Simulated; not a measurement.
## C on Nb(110): change of the work function

How does C on the hollow site change the work function of Nb(110) as the layer fills?

Program: an electronic-structure code. Level of theory: plane-wave DFT, LDA, built-in PAW, in the first sound run; inputs show where later runs differ. Results are calculated unless marked as measured.

## 1. Starting point

The cell holds 4 atoms: 4 Nb. Cell: a = 2.858 Å, b = 2.858 Å, c = 25.000 Å, α = 90.0°, β = 90.0°, γ = 70.5°. Vacuum lies along c.

Structure file:

```cif
data_structure
_symmetry_space_group_name_H-M 'P 1'
_symmetry_Int_Tables_number 1
_cell_length_a 2.8579
_cell_length_b 2.8579
_cell_length_c 25.0004
_cell_angle_alpha 90.000
_cell_angle_beta 90.000
_cell_angle_gamma 70.529
_cell_volume 192.51
loop_
_atom_site_label
_atom_site_type_symbol
_atom_site_fract_x
_atom_site_fract_y
_atom_site_fract_z
_atom_site_occupancy
Nb1 Nb 0.00000 0.00000 0.35999 1
Nb2 Nb 0.50000 0.50000 0.45333 1
Nb3 Nb 0.00000 0.00000 0.54667 1
Nb4 Nb 0.50000 0.50000 0.64001 1
```

## 2. The clean slab

The bare slab comes first, as the zero from which every change is counted. The two lowest layers are held at bulk places and the upper ones relax. The dipole correction removes the false field that a one-sided slab makes across the periodic vacuum, so each face gets a flat vacuum level of its own.

File input.yaml:

```yaml
crystal:
  lattice:
    - [2.3334523779, -1.65, 0.0]
    - [2.3334523779, 1.65, 0.0]
    - [0.0, 0.0, 25.0003571337]
  atoms:
    - { symbol: Nb, position: [0.0, 0.0, 0.3599948573] }
    - { symbol: Nb, position: [0.5, 0.5, 0.4533316191] }
    - { symbol: Nb, position: [0.0, 0.0, 0.5466683809] }
    - { symbol: Nb, position: [0.5, 0.5, 0.6400051427] }
kpoints:
  mp_grid: { grid: [11, 11, 1] }
hamiltonian:
  xc: lda
scf:
  occupations: { method: fermi_dirac, width: 0.1 }
  convergence: { dr2_threshold: 1.0e-08 }
efield:
  axis: 3
  dipole_correction: true
  ramp_position: 0.97
  ramp_width: 0.06
relax:
  f_tol: 0.02
  max_steps: 60
  constraints: [{ sites: [0, 1] }]
output:
  write_potential: true
  write_density: true
  volumetric_format: npy
```

Command:

```console
$ dft run input.yaml --threads 4 --pin off --max-ram 12288MiB --backend cpu --events-out ev --progress --plain --runs-dir out
```

Numbers of over 12 decimals in the logs are rounded to 6 here.

The log of the run:

```text
Engine: dft, aarch64-unknown-linux-gnu
Pseudopotentials: kind: paw
Pseudopotential: Nb, paw, valence charge 13, recommended cutoff 420 eV (normal), Nb.paw
Functional definition: SPW92
  exchange = slater_x
  correlation = pw_c
Crystal: 4 atoms, lattice volume = 192.513 Å³
Basis set: ecut = 420 eV, 3769 PW (Γ)
Bands: 32, of which v1, the nominal top of the filled ones, is band 26 counted from 1 (25 counted from 0)
Symmetry: 4 space group operations
k-points: 36 of 121
Non-local potential: Nb, projectors of the file, l = 0: 3, l = 1: 2, l = 2: 2, l = 3: 1
PAW form: soft (Blöchl's): semilocal exchange-correlation on the pseudo side does not see the compensation charge
PAW frozen core: Nb, regenerated for the run's functional, and the local potential with it (the file was generated under x = pbe(κ = 0.804, μ = 0.219515), c = pbe(β = 0.066725))
PAW one-centre angular grid: Nb, 590 points (default); XC on 64 Gauss nodes
Initial density: superposition of atomic densities (neutral atoms: chi_scale 0, normalization atom), corrected by the library's trained network
Initial wavefunctions: pseudopotential atomic-orbital guess
Functional: x = slater, c = lda
SCF iter   1: F=—  HF=-17768.071289 eV  |F-HF|=—  |Δ(HF+E_count)|=         —  Δρ=1.03e-2  dr2=3.32e0  ethr=1.77e-3  p=0.000 e·Å  D=2.85e-14 V/Å  ΔV_dip=-0.00 eV  dr2_dipole=1.32e-7  V_vac-E_F(+/−)=5.16/5.16 eV  ⟨swp⟩=7.8  Hψ=5511  notcnv=0
efield: sawtooth ramp at fractional position 0.9700 (set: `efield.ramp_position`, or a place that a band, a saddle search or an elastic batch's reference lends), width 0.0600; the density the first Hamiltonian is built on has a dipole p = 0.000 e·Å; the dipole correction subtracts the counter field D = 2.85e-14 V/Å, which shifts the + side's vacuum level by -0.00 eV against the − side's; the planar-averaged density in the ramp window peaks in size at 3.8e-6 e/Å³
preconditioner: auto → LDOS  [metal: Δε(μ)=0.028 eV  Ē_g=3.346 eV  σ=0.100 eV  W_gap=0.07  n_scr=16 (ndim 8)  ℏωp=12.0 eV  f_vac=0.550  D(μ)=5.53/eV (n_scr^D=18)  β→1.0]
SCF iter   2: F=—  HF=-17767.966962 eV  |F-HF|=—  |Δ(HF+E_count)|=   1.04e-1  Δρ=2.48e-3  dr2=4.99e-2  ethr=1.77e-3  p=0.000 e·Å  D=3.78e-5 V/Å  ΔV_dip=-0.00 eV  dr2_dipole=3.02e-7  V_vac-E_F(+/−)=4.78/4.78 eV  ⟨swp⟩=1.8  Hψ=1489  notcnv=0
SCF iter   3: F=—  HF=-17767.965590 eV  |F-HF|=—  |Δ(HF+E_count)|=   1.37e-3  Δρ=7.77e-4  dr2=8.63e-3  ethr=9.59e-5  p=0.000 e·Å  D=4.40e-6 V/Å  ΔV_dip=-0.00 eV  dr2_dipole=4.31e-9  V_vac-E_F(+/−)=4.80/4.80 eV  ⟨swp⟩=2.4  Hψ=1673  notcnv=0
SCF iter   4: F=—  HF=-17767.965197 eV  |F-HF|=—  |Δ(HF+E_count)|=   3.94e-4  Δρ=1.77e-4  dr2=2.01e-4  ethr=1.66e-5  p=0.000 e·Å  D=3.87e-6 V/Å  ΔV_dip=-0.00 eV  dr2_dipole=4.25e-11  V_vac-E_F(+/−)=4.78/4.78 eV  ⟨swp⟩=2.0  Hψ=1447  notcnv=0
SCF iter   5: F=—  HF=-17767.965197 eV  |F-HF|=—  |Δ(HF+E_count)|=   7.55e-7  Δρ=4.30e-5  dr2=2.99e-6  ethr=3.86e-7  p=0.000 e·Å  D=1.14e-6 V/Å  ΔV_dip=-0.00 eV  dr2_dipole=1.45e-10  V_vac-E_F(+/−)=4.78/4.78 eV  ⟨swp⟩=2.1  Hψ=1573  notcnv=0
SCF iter   6: F=—  HF=-17767.965050 eV  |F-HF|=—  |Δ(HF+E_count)|=   1.48e-4  Δρ=1.40e-5  dr2=3.78e-7  ethr=5.76e-9  p=0.000 e·Å  D=6.56e-7 V/Å  ΔV_dip=-0.00 eV  dr2_dipole=7.26e-12  V_vac-E_F(+/−)=4.78/4.78 eV  ⟨swp⟩=3.1  Hψ=2294  notcnv=0
SCF iter   7: F=—  HF=-17767.965050 eV  |F-HF|=—  |Δ(HF+E_count)|=   2.23e-7  Δρ=5.19e-6  dr2=1.21e-7  ethr=7.27e-10  p=0.000 e·Å  D=5.70e-8 V/Å  ΔV_dip=-0.00 eV  dr2_dipole=1.29e-11  V_vac-E_F(+/−)=4.78/4.78 eV  ⟨swp⟩=2.6  Hψ=2069  notcnv=0
SCF iter   8: F=-17767.965050 eV  HF=-17767.965050 eV  |F-HF|=4.39e-9  |Δ(HF+E_count)|=   4.38e-9  Δρ=1.27e-6  dr2=3.06e-9  ethr=1.92e-11  p=0.000 e·Å  D=7.35e-8 V/Å  ΔV_dip=-0.00 eV  dr2_dipole=9.65e-14  V_vac-E_F(+/−)=4.78/4.78 eV  ⟨swp⟩=8.6  Hψ=9220  notcnv=0
SCF 1 converged in 8 iterations: F = -17767.965050 eV  dr2 = 3.06e-9
  greatest PAW one-centre occupation: 0.997 electrons in one spin orbital (limit 2), on the Nb atom at site 1 (counted from 0), in its partial waves of l = 0
relax step   1: F+E_penalty+E_count = -17767.96504983 eV  Δ(F+E_penalty+E_count) = +0.000e0 eV  max|allowed force component| = 8.227e-1 eV/Å  Δτ_max = 0.0000 Å  (8 SCF iters, accepted)
Initial density: handed on by an earlier stage of this run
Initial wavefunctions: those handed on with the density
iter 1 solved again at ethr=2.01e-3 eV; its pass at ethr=3.10e-3 eV (dr2=1.05e0 eV) is discarded
SCF iter   1: F=—  HF=-17768.136843 eV  |F-HF|=—  |Δ(HF+E_count)|=         —  Δρ=1.14e-2  dr2=9.99e-1  ethr=2.01e-3  p=0.000 e·Å  D=2.30e-7 V/Å  ΔV_dip=-0.00 eV  dr2_dipole=5.17e-3  V_vac-E_F(+/−)=4.81/4.81 eV  ⟨swp⟩=1.1  Hψ=4394  notcnv=0
efield: sawtooth ramp at fractional position 0.9700 (set: `efield.ramp_position`, or a place that a band, a saddle search or an elastic batch's reference lends), width 0.0600; the density the first Hamiltonian is built on has a dipole p = 0.000 e·Å; the dipole correction subtracts the counter field D = 2.30e-7 V/Å, which shifts the + side's vacuum level by -0.00 eV against the − side's; the planar-averaged density in the ramp window peaks in size at 1.5e-6 e/Å³
preconditioner: auto → LDOS  [metal: Δε(μ)=0.016 eV  Ē_g=3.413 eV  σ=0.100 eV  W_gap=0.04  n_scr=16 (ndim 8)  ℏωp=12.0 eV  f_vac=0.557  D(μ)=4.90/eV (n_scr^D=16)  β→1.0]
SCF iter   2: F=—  HF=-17768.073873 eV  |F-HF|=—  |Δ(HF+E_count)|=   6.30e-2  Δρ=5.07e-3  dr2=1.93e-1  ethr=1.92e-3  p=0.010 e·Å  D=9.69e-3 V/Å  ΔV_dip=-0.24 eV  dr2_dipole=1.50e-3  V_vac-E_F(+/−)=4.54/4.78 eV  ⟨swp⟩=2.4  Hψ=1749  notcnv=0
SCF iter   3: F=—  HF=-17768.055610 eV  |F-HF|=—  |Δ(HF+E_count)|=   1.83e-2  Δρ=2.00e-3  dr2=3.46e-2  ethr=3.72e-4  p=0.004 e·Å  D=3.82e-3 V/Å  ΔV_dip=-0.10 eV  dr2_dipole=7.21e-4  V_vac-E_F(+/−)=4.70/4.79 eV  ⟨swp⟩=2.9  Hψ=2207  notcnv=0
SCF iter   4: F=—  HF=-17768.050385 eV  |F-HF|=—  |Δ(HF+E_count)|=   5.23e-3  Δρ=4.79e-4  dr2=1.74e-3  ethr=6.65e-5  p=0.005 e·Å  D=4.65e-3 V/Å  ΔV_dip=-0.12 eV  dr2_dipole=3.57e-7  V_vac-E_F(+/−)=4.67/4.79 eV  ⟨swp⟩=2.5  Hψ=1830  notcnv=0
SCF iter   5: F=—  HF=-17768.050345 eV  |F-HF|=—  |Δ(HF+E_count)|=   4.03e-5  Δρ=1.09e-4  dr2=3.32e-5  ethr=3.35e-6  p=0.005 e·Å  D=4.80e-3 V/Å  ΔV_dip=-0.12 eV  dr2_dipole=1.59e-7  V_vac-E_F(+/−)=4.67/4.79 eV  ⟨swp⟩=2.1  Hψ=1564  notcnv=0
SCF iter   6: F=—  HF=-17768.050359 eV  |F-HF|=—  |Δ(HF+E_count)|=   1.48e-5  Δρ=3.42e-5  dr2=6.80e-6  ethr=6.39e-8  p=0.005 e·Å  D=4.66e-3 V/Å  ΔV_dip=-0.12 eV  dr2_dipole=1.51e-6  V_vac-E_F(+/−)=4.67/4.78 eV  ⟨swp⟩=3.2  Hψ=2273  notcnv=0
[...]
SCF iter   4: F=—  HF=-17768.049053 eV  |F-HF|=—  |Δ(HF+E_count)|=   4.68e-3  Δρ=4.93e-4  dr2=2.01e-3  ethr=3.75e-5  p=0.004 e·Å  D=3.95e-3 V/Å  ΔV_dip=-0.10 eV  dr2_dipole=3.42e-4  V_vac-E_F(+/−)=4.69/4.79 eV  ⟨swp⟩=2.1  Hψ=1821  notcnv=0
SCF iter   5: F=—  HF=-17768.048822 eV  |F-HF|=—  |Δ(HF+E_count)|=   2.31e-4  Δρ=1.00e-4  dr2=1.44e-4  ethr=3.87e-6  p=0.004 e·Å  D=3.77e-3 V/Å  ΔV_dip=-0.09 eV  dr2_dipole=3.80e-5  V_vac-E_F(+/−)=4.69/4.79 eV  ⟨swp⟩=3.1  Hψ=2096  notcnv=0
SCF iter   6: F=—  HF=-17768.048823 eV  |F-HF|=—  |Δ(HF+E_count)|=   1.73e-6  Δρ=2.79e-5  dr2=3.26e-6  ethr=2.76e-7  p=0.004 e·Å  D=3.56e-3 V/Å  ΔV_dip=-0.09 eV  dr2_dipole=4.39e-9  V_vac-E_F(+/−)=4.70/4.79 eV  ⟨swp⟩=1.4  Hψ=1308  notcnv=0
SCF iter   7: F=—  HF=-17768.048676 eV  |F-HF|=—  |Δ(HF+E_count)|=   1.47e-4  Δρ=8.74e-6  dr2=1.58e-7  ethr=6.27e-9  p=0.004 e·Å  D=3.45e-3 V/Å  ΔV_dip=-0.09 eV  dr2_dipole=9.44e-9  V_vac-E_F(+/−)=4.70/4.79 eV  ⟨swp⟩=2.4  Hψ=1828  notcnv=0
SCF iter   8: F=—  HF=-17768.048676 eV  |F-HF|=—  |Δ(HF+E_count)|=   9.85e-8  Δρ=1.92e-6  dr2=1.40e-8  ethr=1.92e-11  p=0.004 e·Å  D=3.42e-3 V/Å  ΔV_dip=-0.09 eV  dr2_dipole=2.46e-9  V_vac-E_F(+/−)=4.70/4.79 eV  ⟨swp⟩=10.8  Hψ=9082  notcnv=0
SCF iter   9: F=-17768.048676 eV  HF=-17768.048676 eV  |F-HF|=1.03e-9  |Δ(HF+E_count)|=   6.33e-9  Δρ=7.17e-7  dr2=2.47e-9  ethr=1.92e-11  p=0.004 e·Å  D=3.41e-3 V/Å  ΔV_dip=-0.09 eV  dr2_dipole=5.61e-10  V_vac-E_F(+/−)=4.70/4.79 eV  ⟨swp⟩=9.3  Hψ=7769  notcnv=0
SCF 3 converged in 9 iterations: F = -17768.048676 eV  dr2 = 2.47e-9
relax step   3: F+E_penalty+E_count = -17768.04867624 eV  Δ(F+E_penalty+E_count) = +1.533e-3 eV  max|allowed force component| = 3.923e-1 eV/Å  Δτ_max = 0.1550 Å  (9 SCF iters, rejected (line search))
[...]
relax step   4: F+E_penalty+E_count = -17768.06452240 eV  Δ(F+E_penalty+E_count) = -1.431e-2 eV  max|allowed force component| = 3.594e-2 eV/Å  Δτ_max = 0.0723 Å  (9 SCF iters, accepted)
SCF iter   1: F=—  HF=-17768.065437 eV  |F-HF|=—  |Δ(HF+E_count)|=         —  Δρ=1.10e-3  dr2=1.57e-2  ethr=4.08e-4  p=0.004 e·Å  D=3.71e-3 V/Å  ΔV_dip=-0.09 eV  dr2_dipole=1.79e-3  V_vac-E_F(+/−)=4.70/4.79 eV  ⟨swp⟩=2.1  Hψ=1874  notcnv=0
efield: sawtooth ramp at fractional position 0.9700 (set: `efield.ramp_position`, or a place that a band, a saddle search or an elastic batch's reference lends), width 0.0600; the density the first Hamiltonian is built on has a dipole p = 0.004 e·Å; the dipole correction subtracts the counter field D = 3.71e-3 V/Å, which shifts the + side's vacuum level by -0.09 eV against the − side's; the planar-averaged density in the ramp window peaks in size at 4.1e-7 e/Å³
preconditioner: auto → LDOS  [metal: Δε(μ)=0.030 eV  Ē_g=3.398 eV  σ=0.100 eV  W_gap=0.07  n_scr=16 (ndim 8)  ℏωp=12.0 eV  f_vac=0.561  D(μ)=4.99/eV (n_scr^D=16)  β→1.0]
SCF iter   2: F=—  HF=-17768.064831 eV  |F-HF|=—  |Δ(HF+E_count)|=   6.07e-4  Δρ=2.67e-4  dr2=4.70e-4  ethr=3.01e-5  p=0.004 e·Å  D=4.12e-3 V/Å  ΔV_dip=-0.10 eV  dr2_dipole=1.57e-5  V_vac-E_F(+/−)=4.68/4.79 eV  ⟨swp⟩=1.0  Hψ=1441  notcnv=0
SCF iter   3: F=—  HF=-17768.064810 eV  |F-HF|=—  |Δ(HF+E_count)|=   2.09e-5  Δρ=1.26e-4  dr2=1.41e-4  ethr=9.04e-7  p=0.004 e·Å  D=3.80e-3 V/Å  ΔV_dip=-0.10 eV  dr2_dipole=1.67e-5  V_vac-E_F(+/−)=4.69/4.79 eV  ⟨swp⟩=3.2  Hψ=2291  notcnv=0
SCF iter   4: F=—  HF=-17768.064797 eV  |F-HF|=—  |Δ(HF+E_count)|=   1.32e-5  Δρ=4.51e-5  dr2=1.35e-5  ethr=2.70e-7  p=0.004 e·Å  D=3.88e-3 V/Å  ΔV_dip=-0.10 eV  dr2_dipole=3.52e-7  V_vac-E_F(+/−)=4.69/4.79 eV  ⟨swp⟩=2.2  Hψ=1555  notcnv=0
SCF iter   5: F=—  HF=-17768.064798 eV  |F-HF|=—  |Δ(HF+E_count)|=   1.51e-6  Δρ=1.05e-5  dr2=1.03e-6  ethr=2.59e-8  p=0.004 e·Å  D=3.88e-3 V/Å  ΔV_dip=-0.10 eV  dr2_dipole=9.55e-8  V_vac-E_F(+/−)=4.69/4.79 eV  ⟨swp⟩=2.1  Hψ=1403  notcnv=0
SCF iter   6: F=—  HF=-17768.064649 eV  |F-HF|=—  |Δ(HF+E_count)|=   1.49e-4  Δρ=2.57e-6  dr2=4.48e-8  ethr=1.98e-9  p=0.004 e·Å  D=3.87e-3 V/Å  ΔV_dip=-0.10 eV  dr2_dipole=4.24e-9  V_vac-E_F(+/−)=4.69/4.79 eV  ⟨swp⟩=2.1  Hψ=1537  notcnv=0
SCF iter   7: F=-17768.064649 eV  HF=-17768.064649 eV  |F-HF|=9.53e-10  |Δ(HF+E_count)|=   3.81e-9  Δρ=8.66e-7  dr2=2.86e-9  ethr=1.92e-11  p=0.004 e·Å  D=3.86e-3 V/Å  ΔV_dip=-0.10 eV  dr2_dipole=3.05e-10  V_vac-E_F(+/−)=4.69/4.79 eV  ⟨swp⟩=10.0  Hψ=8463  notcnv=0
SCF 5 converged in 7 iterations: F = -17768.064649 eV  dr2 = 2.86e-9
relax step   5: F+E_penalty+E_count = -17768.06464924 eV  Δ(F+E_penalty+E_count) = -1.268e-4 eV  max|allowed force component| = 1.013e-2 eV/Å  Δτ_max = 0.0149 Å  (7 SCF iters, accepted)
NSCF: frozen V_eff on 36 k-points
the band table was solved once a step of the walk had ended and its energy, with any forces and stress, was formed, with the checks that follow a solve (5580 applications of the Hamiltonian). They found nothing against the state; the energy, forces and stress were not computed again (output.eigenvalues in the input reference)
WARN: The output density's exchange-correlation potential varies sharply where the density is thin. Do not read a vacuum level from v_tot or v_xc, or from such a field of the output density. On a cell that repeats whose density bears no net charge and no dipole along the vacuum's axis use v_es (v_loc + v_h of the components); under efield.dipole_correction with no amplitude use v_es + v_field, which holds any externa [...]
SCF converged after 7 iterations
Free energy (F): -17768.064649 eV
Harris-Foulkes:  -17768.064649 eV  (|F-HF|=9.53e-10)
Internal energy: -17767.898726 eV  (E = F + TS)
E sigma→0 (E₀):  -17767.981687 eV
Entropy (-TS):   -0.165924 eV (-41.481 meV/atom)
Fermi energy:    3.743329 eV
Dipole field:    D = 0.003837 V/Å  (p = 0.004083 e·Å, saw-weighted, corrected)
Work function:   Φ+ = 4.6912 eV   Φ− = 4.7872 eV
Levels:          The Fermi level and band energies are counted from a zero that moves with the ramp; work functions are not
--- Per-component energies (eV) ---
  E_band       = -1001.895131
  E_kinetic    = 1579.443375
  E_local      = -58059.872990  (includes V_loc(G=0)·N_el)
  E_nonlocal   = 500.807471
  E_hartree    = 28135.091107
  E_xc         = -695.095071
  E_vxc        = -847.119982  (∫ρ·V_xc dr)
  E_paw        = -11861.386019  (= ΣΔE_a)
  E_vpaw       = -445.348716  (= ΣTr[D̂ρ^β])
  E_aug_tail   = 0.000023  (compensation charges beyond the density's cutoff)
  E_efield     = 0.000008  (sawtooth field / dipole correction)
  E_vefield    = 0.015726  (∫n·V_field dr)
  E_ewald      = 22631.410593
  E_core_change = 1.702777  (= ΣΔE_core)
  E_smearing   = -0.165924  (= −TS)
  E_closure    = 0.000000  (closes the sum)
  Σ components = -17768.064649   (vs F -17768.064649, Δ=0.00e0)
--- Forces (eV/Å), atoms counted from 1 ---
  atom   1  Nb     0.00000000     0.00000000     0.83725831
  atom   2  Nb     0.00000000     0.00000000    -0.85504261
  atom   3  Nb     0.00000000     0.00000000     0.00760606
  atom   4  Nb     0.00000000     0.00000000     0.01012576
  max |Σ_I F_I| component: 5.25e-5 eV/Å
--- Band table (eV; the first three rows and the last of 36) ---
  k-point 0: bands = [... 22 lower, 3.1760, 3.2615, 3.4122, 3.9192, 4.0074, 4.0760, 4.5360, 5.4300, ... 2 higher]
  k-point 1: bands = [... 22 lower, 3.1261, 3.1757, 3.3238, 3.7945, 4.0675, 4.2169, 4.2935, 5.2505, ... 2 higher]
  k-point 2: bands = [... 22 lower, 2.8863, 3.0246, 3.2371, 3.4208, 3.6063, 4.3029, 4.7107, 4.7685, ... 2 higher]
  k-point 35: bands = [... 22 lower, 2.0840, 3.0403, 3.3419, 4.9648, 5.2960, 6.1124, 6.1395, 6.4137, ... 2 higher]
--- Relaxed structure (5 steps of the walk, 4 accepted, 0 SCFs on fresh bases) ---
  F+E_penalty+E_count = -17768.06464924 eV   max|allowed force component| = 1.013e-2 eV/Å
  atoms:
    - { symbol: Nb, position: [0.0, 0.0, 0.359995] }
    - { symbol: Nb, position: [0.5, 0.5, 0.4533316191] }
    - { symbol: Nb, position: [0.0, 0.0, 0.544188] }
    - { symbol: Nb, position: [0.5, 0.5, 0.629889] }
```

Run time: 24 s. Hardware: 4 threads of Arm Neoverse V1, shared host; peak memory 0.52 GiB; 92 s of CPU time.

The steps of the relaxation:

| step | energy less that of the first step (eV) | largest force component (eV/Å) |
| --- | --- | --- |
| 1 | 0.0000 | 0.8227 |
| 2 | -0.0852 | 0.4309 |
| 3 | -0.0836 | 0.3923 |
| 4 | -0.0995 | 0.0359 |
| 5 | -0.0996 | 0.0101 |

Relaxation step 3 was tried and not accepted.

Forces are held to the 4 operations that the run works with; a distortion that breaks them can't arise in this run.

The atoms that moved most (Å):

| atom | dx | dy | dz | length |
| --- | --- | --- | --- | --- |
| Nb4 | 0.000 | 0.000 | -0.253 | 0.253 |
| Nb3 | 0.000 | 0.000 | -0.062 | 0.062 |

Final coordinates:

```xyz
4
Lattice="2.3335 -1.6500 0.0000 2.3335 1.6500 0.0000 0.0000 0.0000 25.0004" Properties=species:S:1:pos:R:3
Nb    0.0000    0.0000    9.0000
Nb    2.3335    0.0000   11.3335
Nb    0.0000    0.0000   13.6049
Nb    2.3335    0.0000   15.7475
```

Numbers from this step:

```
energy at zero smearing        : -17767.9817 eV
work function, upper face      : 4.691 eV
work function, lower face      : 4.787 eV
dipole along the normal        : 0.004083 e·Å
step between the vacuum levels : -0.09594 eV
```

Running mean over 2.333 Å of the planar mean; the ramp of the sawtooth is left out. Table of electron's electrostatic potential energy less the Fermi level by z:

| z (Å) | electron's electrostatic potential energy less the Fermi level (eV) |
| --- | --- |
| 4 | 4.79 |
| 5 | 4.77 |
| 6 | 4.60 |
| 7 | 3.05 |
| 8 | -5.65 |
| 9 | -10.8 |
| 10 | -10.8 |
| 11 | -10.7 |
| 12 | -11.2 |
| 13 | -11.2 |
| 14 | -11.6 |
| 15 | -12.5 |
| 16 | -10.6 |
| 17 | -2.92 |
| 18 | 3.72 |
| 19 | 4.59 |
| 20 | 4.68 |
| 21 | 4.69 |

The relaxation took 5 steps and lowered the energy by 0.100 eV; the largest force on the free atoms ends at 0.010 eV/Å.

The work function of the upper face is 4.69 eV.

(Part 1 of 5 ends here.)

[Logs are printed without paths, hosts, clocks, repeated set-up lines and the standing remarks that a program may print on its own settings, such as how far it seeks lower states.]

[Hosts, paths, dates, database ids (printed as entryN), source tags and the programs' standing remarks are cut or masked in the printed files.]

[Maps of the electrostatic potential energy from the program leave out the sawtooth potential of an applied field or a dipole correction, so their vacuum need not be flat; planar profiles and work functions include it.]
